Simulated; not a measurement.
# Be2N (built on the sites of a database entry of Ba2N): from the cell to its phonons, part 2 of 2

Aim: the vibrations of Be2N (built on the sites of a database entry of Ba2N), their spectra, and whether the structure is stable.

DFT PBEsol, scalar-relativistic, plane waves, PseudoDojo norm-conserving pseudopotentials.

So far. Step 4 (Tight relaxation): The largest force component left is 0.52 meV/Å and the pressure is 0.007 GPa, within the tolerances set. The cell now holds 8.15 Å³/atom. The relaxed cell has a = 2.648, c = 12.073 Å (conventional setting).

The structure was built from a prototype and need not be the compound's stable phase.

## Step 5: Zone-centre response

The zone centre is the only wavevector solved here; it holds the modes that light can see, as far as symmetry allows. No field response is asked, since the mesh shows no gap.

File input.yaml:

```yaml
crystal:
  lattice:
    - [1.3242419817, 0.7645514645, 4.0242101329]
    - [-1.3242419817, 0.7645514645, 4.0242101329]
    - [0.0, -1.5291029293, 4.0242101328]
  atoms:
    - { symbol: Be, position: [0.2672276765, 0.2672276765, 0.2672276765] }
    - { symbol: Be, position: [0.7327723235, 0.7327723235, 0.7327723235] }
    - { symbol: "N", position: [0.0, 0.0, 0.0] }
kpoints:
  mp_grid: { grid: [18, 18, 18] }
hamiltonian:
  xc: pbesol
  pseudopotentials: { kind: nc, accuracy: standard }
scf:
  occupations: { method: methfessel_paxton, width: 0.15 }
output:
  eigenvalues: true
phonons:
  method: dfpt
```

Launch:

```console
$ dft run input.yaml --threads 4 --pin off --max-ram 7168MiB --backend cpu --events-out ev --progress --plain --runs-dir out
```

Numbers of over 12 decimals in the logs are rounded to 6 here.

Log:

```text
[...]
Crystal: 3 atoms, lattice volume = 24.446 Å³
Basis set: ecut = 1197.300995 eV, 2321 PW (Γ), exchange–correlation on 100×100×100 points (8 copies of the dense FFT grid, shifted against one another)
Bands: 11, of which v1, the nominal top of the filled ones, is band 7 counted from 1 (6 counted from 0)
Symmetry: 12 space group operations
k-points: 1550 of 5832 (irreducible under 2 space group operations, time reversal used)
[...]
SCF iter   1: F=—  HF=-1039.075431 eV  |F-HF|=—  |Δ(HF+E_count)|=         —  Δρ=8.92e-2  dr2=2.59e0  ethr=3.10e-3  ⟨swp⟩=6.1  Hψ=128724  notcnv=0
[...]
SCF iter   8: F=-1038.284596 eV  HF=-1038.284596 eV  |F-HF|=4.55e-13  |Δ(HF+E_count)|=  9.23e-11  S|Δr|=    0.00e0  Δρ=1.41e-7  dr2=6.59e-13  ethr=1.00e-12  ⟨swp⟩=7.1  Hψ=79273  notcnv=0
SCF 1 converged in 8 iterations: F = -1038.284596 eV  dr2 = 6.59e-13
DFPT response loops at Γ: preconditioner auto → Kerker (q_TF=auto, 2.456 Å⁻¹) (partly filled bands, converged f_vac=0.000); β = 1.00, the filter's whole step (`scf.mixing.beta` (0.50) is not read by the response loops under this deck's `scf.mixing.preconditioner`; to damp them name `kerker` or `kerker_dos`, under which they read `scf.mixing.beta`, and type it under 1.00, their step now; both keys bind the ground state too); Broyden in place of MSR1
SCF converged after 8 iterations
[...]
Free energy (F): -1038.284596 eV
[...]
Internal energy: -1038.284378 eV  (E = F + TS)
E sigma→0 (E₀):  -1038.284542 eV
Entropy (-TS):   -0.000218 eV (-0.073 meV/atom)
Fermi energy:    8.771251 eV
[...]
--- Band table (eV; the first three rows and the last of 1550) ---
  k-point 0: bands = [... 3 lower, 2.0369, 3.6807, 6.4401, 6.4401, 16.5052, 16.5766, 16.9881, 16.9881]
  k-point 1: bands = [... 3 lower, 2.0422, 3.7940, 6.1576, 6.3428, 16.4280, 16.6650, 17.0401, 17.1297]
  k-point 2: bands = [... 3 lower, 2.0673, 4.1196, 5.4021, 6.0771, 16.0691, 16.8678, 17.2280, 17.4910]
  k-point 1549: bands = [... 3 lower, -0.4778, 6.4097, 6.4097, 8.9446, 13.2978, 16.6460, 17.1825, 17.1825]
--- Phonons (Γ-DFPT): 4 representative perturbations + reference, on 1550 of 5832 k-points (Σ response iterations 15) ---
  k mesh reduced under 2 symmetry operations, with k and −k counted as one. Each operation leaves every solved perturbation unchanged. A smaller set is not used because it would not reduce the number of displacements times k-points to solve
  ASR residual: 2.913e-5 → 0.000e0 eV/Å²; symmetrization residual: 5.353e-6 eV/Å²
  ASR residual per site (eV/Å²): 9.53e-6 9.53e-6 2.91e-5
  Γ frequencies (cm⁻¹): 0.00 0.00 0.00 527.56 527.56 567.47 719.85 719.85 779.96
  non-analytic LO–TO correction: not included (Born effective charges unavailable; polar crystals: no LO–TO splitting at Γ)
```

The job ended after 3.7 min (4 threads of Arm Neoverse V2, shared host; peak memory 4 GiB).

This step gave:

```yaml
sum_rule_residual_before_enforcement: 2.91e-5 eV/Å²
point_group: -3m
highest_optical_mode_at_the_zone_centre_no_lo_to_term: 780.0 cm⁻¹
lowest_optical_zone_centre_mode: 527.6 cm⁻¹
```

Patterns of degenerate modes are one choice out of their space. The modes at Γ (shares of kinetic energy by element, %):

```tsv
mode	frequency (cm⁻¹)	symmetry	Be %	N %
1	0.0	acoustic	56	44
2	0.0	acoustic	56	44
3	0.0	acoustic	56	44
4	527.6	Eg	100	0
5	527.6	Eg	100	0
6	567.5	A2u	44	56
7	719.9	Eu	44	56
8	719.9	Eu	44	56
9	780.0	A1g	100	0
```

Displacements in mode 5 (527.6 cm⁻¹), the largest set to 1:
```
Be1 -1.00  0.23  0.00
Be2  1.00 -0.23  0.00
N3   0.00  0.00  0.00
```

Displacements in mode 8 (719.9 cm⁻¹), the largest set to 1:
```
Be1 -0.78  0.02  0.00
Be2 -0.78  0.02  0.00
N3   1.00 -0.03  0.00
```

Before it was imposed, the acoustic sum rule was missed by 2.9e-5 eV/Å². Small misses are needed for a sound result but don't prove that mesh and cutoff are converged. The lowest optical mode is real, 528 cm⁻¹.

## Step 6: Isotope substitution

An isotope changes the mass and not the force constants, so no new electronic calculation is needed; the shifts show which modes move this element.

The same force constants with the mass of N changed from 14.007 to 15.000 u (phonopy, no LO-TO term). Both lists are sorted by frequency; levels can cross, so a row need not hold one and the same mode. Modes under 3 cm⁻¹ are left out. Isotope shifts, by row:

```tsv
q	rank	natural mass (cm⁻¹)	changed mass (cm⁻¹)
0 0 0	4	527.6	527.6
0 0 0	5	527.6	527.6
0 0 0	6	567.5	556.8
0 0 0	7	719.9	706.3
0 0 0	8	719.9	706.3
0 0 0	9	780	780
```

A mode of this element alone would shift by -3.37 %. The highest zone-centre frequency without the field goes from 780.0 to 780.0 cm⁻¹ (+0.0 %). The product of the frequency ratios over all optical modes at Γ is 0.945; the product rule, (m/m′)^(3k/2) (M′/M)^(3/2) with k = 1 such atoms and M the mass of the cell, gives 0.945.

## Step 7: Summary of results

| Item | Value |
| --- | --- |
| space group after relaxation (within 0.01 Å) | R-3m |
| volume per atom | 8.15 Å³ |
| electronic character | no gap on this mesh |
| highest optical mode at the zone centre (no LO-TO term) | 780 cm⁻¹ |
| lowest optical zone-centre mode | 528 cm⁻¹ |
| imaginary modes at Γ (the only wavevector solved) | none |

**Reading.** The structure is stable against zone-centre distortions, since no mode there is imaginary; other wavevectors were not solved, so zone-boundary instabilities are untested. The optical modes at Γ span 528 to 780 cm⁻¹. No dispersion was computed. The highest mode in this list at Γ, 780.0 cm⁻¹, is mostly motion of Be (100 % of the kinetic energy). With no gap, or one that is small against the smearing, the frequencies hang on the k mesh and the smearing, most of all near Kohn anomalies. The phonon runs are without spin polarisation, although the cell has an odd electron count. The starting cell was built on a prototype and not taken from a measurement, so the phase need not exist. These are harmonic frequencies at zero temperature: anharmonic shifts, linewidths and thermal expansion are left out.

[Logs are printed without paths, hosts, clocks, repeated set-up lines and the standing remarks that a program may print on its own settings, such as how far it seeks lower states.]

[Hosts, paths, dates, database ids (printed as entryN), source tags and the programs' standing remarks are cut or masked in the printed files.]
